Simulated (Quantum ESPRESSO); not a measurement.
# In2Se2, 2 layers, AA' stacking: a series in the field along the normal, part 2 of 4

Aim: how the results for In2Se2, 2 layers, AA' stacking change with the field along the normal.

Quantum ESPRESSO 7.5; plane-wave DFT, PBE, GBRV ultrasoft pseudopotentials.

So far. Step 2 (Relaxing cell and ions of the reference):  The last row is no step: it is a fresh SCF in the final cell with a new plane-wave basis, +1 meV from the row before.

### 3. Ground state, 0 V/Å

The self-consistent run of this member.

Level of this step: plane-wave DFT, PBE, GBRV ultrasoft pseudopotentials (Quantum ESPRESSO 7.5).

m0.scf.in

```
&control
  prefix = 'm0.scf'
  outdir = './out'
  pseudo_dir = './pseudo'
  calculation = 'scf'
  tprnfor = .true.
  tefield = .true.
  dipfield = .true.
/
&system
  ibrav = 0
  nat = 8
  ntyp = 2
  ecutwfc = 40
  ecutrho = 200
  occupations = 'smearing'
  smearing = 'fd'
  degauss = 0.002
  edir = 3
  emaxpos = 0.97
  eopreg = 0.04
  eamp = 0.0
  nbnd = 44
/
&electrons
  conv_thr = 1e-09
  mixing_beta = 0.4
  electron_maxstep = 120
  mixing_mode = 'plain'
/
ATOMIC_SPECIES
  Se  78.9710  se_pbe_v1.uspp.F.UPF
  In  114.8180  in_pbe_v1.4.uspp.F.UPF
CELL_PARAMETERS angstrom
  4.03266449600000 0.00000000000000 0.00000000000000
  -2.01633224800000 3.49238989800000 0.00000000000000
  0.00000000000000 0.00000000000000 30.48581892800000
ATOMIC_POSITIONS crystal
  Se  0.333333333300 0.666666666700 0.273811871000
  In  0.000000000000 0.000000000000 0.316176210500
  In  0.000000000000 0.000000000000 0.407837663500
  Se  0.333333333300 0.666666666700 0.450070993800
  Se  0.000000000000 0.000000000000 0.549929006200
  In  0.333333333300 0.666666666700 0.592162336500
  In  0.333333333300 0.666666666700 0.683823789500
  Se  0.000000000000 0.000000000000 0.726188129000
K_POINTS automatic
  6 6 1 0 0 0
```

On the command line:

```console
$ OMP_NUM_THREADS=1 mpirun -n 4 pw.x -nk 2 -in m0.scf.in > m0.scf.out
```

The program printed:

```text
[banner, memory and clock lines left out]
Program PWSCF v.7.5 starts
[citation notice left out]

[...]
bravais-lattice index     =            0
     lattice parameter (alat)  =       7.6206  a.u.
     unit-cell volume          =    2897.4055 (a.u.)^3
     number of atoms/cell      =            8
     number of atomic types    =            2
     number of electrons       =        76.00
     number of Kohn-Sham states=           44
     kinetic-energy cutoff     =      40.0000  Ry
     charge density cutoff     =     200.0000  Ry
     scf convergence threshold =      1.0E-09
     mixing beta               =       0.4000
     number of iterations used =            8  plain     mixing
     Exchange-correlation=  SLA  PW   PBX  PBC
                           (   1   4   3   4   0   0   0)

[...]
PseudoPot. # 1 for Se read from file:
     ./pseudo/se_pbe_v1.uspp.F.UPF
     Pseudo is Ultrasoft + core correction, Zval =  6.0
     Generated by new atomic code, or converted to UPF format
     Using radial grid of  877 points,  6 beta functions with:
                l(1) =   0
                l(2) =   0
                l(3) =   1
                l(4) =   1
                l(5) =   2
                l(6) =   2
     Q(r) pseudized with  8 coefficients,  rinner =    1.300   1.300   1.300
                                                       1.300   1.300

     PseudoPot. # 2 for In read from file:
     ./pseudo/in_pbe_v1.4.uspp.F.UPF
     Pseudo is Ultrasoft + core correction, Zval = 13.0
     Generated by new atomic code, or converted to UPF format
     Using radial grid of  889 points,  6 beta functions with:
                l(1) =   0
                l(2) =   0
                l(3) =   1
                l(4) =   1
                l(5) =   2
                l(6) =   2
     Q(r) pseudized with  6 coefficients,  rinner =    1.400   1.400   1.400
                                                       1.400   1.400

     atomic species   valence    mass     pseudopotential
     Se                6.00    78.97100     Se( 1.00)
     In               13.00   114.81800     In( 1.00)

     No symmetry found

[...]
number of k points=    20  Fermi-Dirac smearing, width (Ry)=  0.0020
[...]
Dense  grid:   138343 G-vectors     FFT dimensions: (  36,  36, 270)

     Smooth grid:    99183 G-vectors     FFT dimensions: (  32,  32, 240)

     Initial potential from superposition of free atoms

     starting charge      69.9997, renormalised to      76.0000

     negative rho (up, down):  4.405E-04 0.000E+00

     Adding external electric field

     Computed dipole along edir(3) :
        Dipole                0.0000 Ry au,          0.0000 Debye
        Dipole field          0.0000 Ry au,

        Potential amp.       -0.0000 Ry
        Total length         55.3055 bohr

     Starting wfcs are   52 randomized atomic wfcs

     per-process dynamical memory:    93.6 Mb

     Self-consistent Calculation

     iteration #  1     ecut=    40.00 Ry     beta= 0.40
     Davidson diagonalization with overlap
     ethr =  1.00E-02,  avg # of iterations =  2.9

     negative rho (up, down):  3.238E-04 0.000E+00

     Adding external electric field

     Computed dipole along edir(3) :
        Dipole                0.0000 Ry au,          0.0001 Debye
        Dipole field          0.0000 Ry au,

        Potential amp.       -0.0000 Ry
        Total length         55.3055 bohr

     total energy              =    -706.99694201 Ry
     estimated scf accuracy    <       7.88449926 Ry

     iteration #  2     ecut=    40.00 Ry     beta= 0.40
[...]
negative rho (up, down):  3.231E-04 0.000E+00

[...]
Dipole                0.0007 Ry au,          0.0017 Debye
[...]
total energy              =    -708.58624125 Ry
     estimated scf accuracy    <       0.13713707 Ry

     iteration #  3     ecut=    40.00 Ry     beta= 0.40
[...]
negative rho (up, down):  3.650E-04 0.000E+00

[...]
Dipole               -0.0013 Ry au,         -0.0032 Debye
[...]
total energy              =    -708.60584129 Ry
     estimated scf accuracy    <       0.08081253 Ry

     iteration #  4     ecut=    40.00 Ry     beta= 0.40
[...]
negative rho (up, down):  3.933E-04 0.000E+00

[...]
Dipole                0.0012 Ry au,          0.0031 Debye
[...]
total energy              =    -708.60735413 Ry
     estimated scf accuracy    <       0.06618234 Ry

     iteration #  5     ecut=    40.00 Ry     beta= 0.40
[...]
negative rho (up, down):  4.222E-04 0.000E+00

[...]
Dipole               -0.0012 Ry au,         -0.0031 Debye
[...]
total energy              =    -708.61294425 Ry
     estimated scf accuracy    <       0.02405212 Ry

     iteration #  6     ecut=    40.00 Ry     beta= 0.40
[...]
negative rho (up, down):  4.141E-04 0.000E+00

[...]
Dipole                0.0029 Ry au,          0.0075 Debye
[...]
total energy              =    -708.61515480 Ry
     estimated scf accuracy    <       0.00097180 Ry

[...]
iteration # 11     ecut=    40.00 Ry     beta= 0.40
[...]
negative rho (up, down):  4.220E-04 0.000E+00

[...]
Dipole               -0.0001 Ry au,         -0.0002 Debye
[...]
total energy              =    -708.61531771 Ry
     estimated scf accuracy    <       0.00000093 Ry

     iteration # 12     ecut=    40.00 Ry     beta= 0.40
[...]
negative rho (up, down):  4.223E-04 0.000E+00

[...]
Dipole                0.0000 Ry au,          0.0000 Debye
[...]
total energy              =    -708.61531809 Ry
     estimated scf accuracy    <       0.00000005 Ry

     iteration # 13     ecut=    40.00 Ry     beta= 0.40
[...]
negative rho (up, down):  4.224E-04 0.000E+00

[...]
Dipole                0.0000 Ry au,          0.0000 Debye
[...]
total energy              =    -708.61531810 Ry
     estimated scf accuracy    <          9.9E-09 Ry

     iteration # 14     ecut=    40.00 Ry     beta= 0.40
[...]
negative rho (up, down):  4.227E-04 0.000E+00

[...]
Dipole               -0.0001 Ry au,         -0.0002 Debye
[...]
End of self-consistent calculation

          k = 0.0000 0.0000 0.0000 ( 12457 PWs)   bands (ev):

   -13.7335 -13.7334 -13.5480 -13.5480 -13.5478 -13.5478 -13.4669 -13.4669
   -13.4668 -13.4668 -13.4536 -13.4536 -13.4534 -13.4534 -13.2818 -13.2818
   -13.2815 -13.2815 -13.2544 -13.2520 -12.3639 -12.1843 -12.1258 -12.0275
    -5.1518  -4.9815  -2.9797  -2.5540  -0.3010  -0.3010  -0.1539  -0.1539
    -0.1475  -0.1229  -0.1229  -0.0679  -0.0679   0.5640   1.6787   2.3630
     3.1252   3.1478   5.2828   5.2828

          k = 0.0000 0.1925 0.0000 ( 12397 PWs)   bands (ev):

   -13.7349 -13.7348 -13.6277 -13.6221 -13.5545 -13.5507 -13.5451 -13.5448
   -13.4642 -13.4641 -13.4510 -13.4509 -13.4376 -13.4375 -13.3206 -13.3193
   -13.2838 -13.2837 -13.1911 -13.1907 -12.0944 -11.9287 -11.8760 -11.7886
    -4.9982  -4.8912  -2.9996  -2.8820  -1.5719  -1.3253  -1.2275  -0.9242
    -0.6183  -0.4512  -0.4044  -0.3217   0.1493   0.5756   2.7102   2.9601
     3.7084   3.8671   4.6217   4.7523

[...]
the Fermi energy is     1.1560 ev

!    total energy              =    -708.61531810 Ry
     estimated scf accuracy    <          7.9E-10 Ry
     smearing contrib. (-TS)   =      -0.00000000 Ry
     internal energy E=F+TS    =    -708.61531810 Ry

     The total energy is F=E-TS. E is the sum of the following terms:
     one-electron contribution =   -3361.60211659 Ry
     hartree contribution      =    1715.41662024 Ry
     xc contribution           =    -269.96330564 Ry
     ewald contribution        =    1207.53348389 Ry
     electric field correction =       0.00000000 Ry

     convergence has been achieved in  14 iterations

     negative rho (up, down):  4.227E-04 0.000E+00

     Forces acting on atoms (cartesian axes, Ry/au):

     atom    1 type  1   force =     0.00000001    0.00000006   -0.00289593
     atom    2 type  2   force =     0.00000026    0.00000021   -0.00238507
     atom    3 type  2   force =    -0.00000010    0.00000001   -0.00006666
     atom    4 type  1   force =    -0.00000000    0.00000008   -0.00044979
     atom    5 type  1   force =    -0.00000004    0.00000004    0.00045463
     atom    6 type  2   force =     0.00000001   -0.00000026    0.00004781
     atom    7 type  2   force =    -0.00000010   -0.00000024    0.00239588
     atom    8 type  1   force =    -0.00000003    0.00000010    0.00289913

     Total force =     0.005351     Total SCF correction =     0.000142

[...]
```

Elapsed: 91 s, on 4 MPI ranks of Arm Neoverse V1, shared host; peak memory 0.91 GiB.

This step gave:

* free energy: -9641.2026 eV
* Fermi energy: 1.156 eV
* dipole along the normal: -4.16e-5 e·Å
* valence top, on the run's zero: 0.5756 eV
* conduction bottom, on the run's zero: 1.679 eV
* gap by band count: 1.103 eV

### 4. Electrostatic potential, 0 V/Å

plot_num = 11 writes the bare and Hartree potential, from which vacuum levels or, in a crystal, the mean potential are read.

m0.pot.in

```
&inputpp
  prefix = 'm0.scf'
  outdir = './out'
  filplot = 'm0.pot.dat'
  plot_num = 11
/
```

On the command line:

```console
$ OMP_NUM_THREADS=1 mpirun -n 4 pp.x -in m0.pot.in > m0.pot.out
```

The program printed:

```text
[banner, memory and clock lines left out]
Program POST-PROC v.7.5 starts

          URL

     ./out/m0.scf.save/

     IMPORTANT: XC functional enforced from input :
     Exchange-correlation= PBE
                           (   1   4   3   4   0   0   0)
     Any further DFT definition will be discarded
     Please, verify this is what you really want

     negative rho (up, down):  4.227E-04 0.000E+00

     Adding external electric field

     Computed dipole along edir(3) :
        Dipole               -0.0001 Ry au,         -0.0002 Debye
        Dipole field         -0.0000 Ry au,

        Potential amp.        0.0000 Ry
        Total length         55.3055 bohr

     Calling punch_plot, plot_num =  11

     Adding external electric field

     Computed dipole along edir(3) :
        Dipole               -0.0001 Ry au,         -0.0002 Debye
        Dipole field         -0.0000 Ry au,

        Potential amp.        0.0000 Ry
        Total length         55.3055 bohr

     Writing data to file  m0.pot.dat
     Message from routine chdens:
     namelist plot not found or invalid, exiting
```

Run time: 1.3 s. Hardware: 4 MPI ranks; peak memory 0.14 GiB; 4.8 s of CPU time.

This step gave:

- slope of the potential above: 5.59e-5 eV/Å
- upper vacuum line continued to the top atoms, over the valence top: 5.706 eV
- slope of the potential below: -4.19e-5 eV/Å
- lower vacuum line continued to the bottom atoms, over the valence top: 5.706 eV
- vacuum level at the upper face over the valence top of the mesh: 5.706 eV
- vacuum level at the lower face over the valence top of the mesh: 5.706 eV

The potential energy, planar mean oscillates, so the rows of the table below give means over windows of 2.03 Å about each position, cut where the curve ends. Its maxima inside the range that stand out by 2 % of the span (Å: eV): 9.0: -7.22, 11.1: 2.78, 13.1: -7.35, 15.2: 4.87, 17.4: -7.35, 19.4: 2.78, 21.5: -7.22. Its minima: 8.4: -9.95, 9.6: -9.39, 12.5: -9.39, 13.7: -10.1, 16.8: -10.1, 18.0: -9.39, 20.9: -9.39, 22.1: -9.95.

Electrostatic potential energy of an electron, with the sawtooth; zero at the highest filled level of the SCF mesh. Potential energy, planar mean against z; means over each step:

```tsv
z (Å)	potential energy, planar mean (eV)
1.01	5.71
3.04	5.71
5.08	5.70
7.11	2.80
9.14	-8.37
11.17	-0.643
13.20	-8.28
15.23	2.86
17.26	-8.18
19.29	-0.708
21.32	-8.31
23.35	2.56
25.38	5.70
27.41	5.71
29.44	5.71
```

(Continued in part 3 of 4.)

[Logs are printed without paths, hosts, clocks, repeated set-up lines and the standing remarks that a program may print on its own settings, such as how far it seeks lower states.]

[Hosts, paths, dates, database ids (printed as entryN), source tags and the programs' standing remarks are cut or masked in the printed files.]

[Maps of the electrostatic potential energy from the unnamed code leave out the sawtooth potential of an applied field or a dipole correction, so their vacuum need not be flat; planar profiles and work functions include it.]
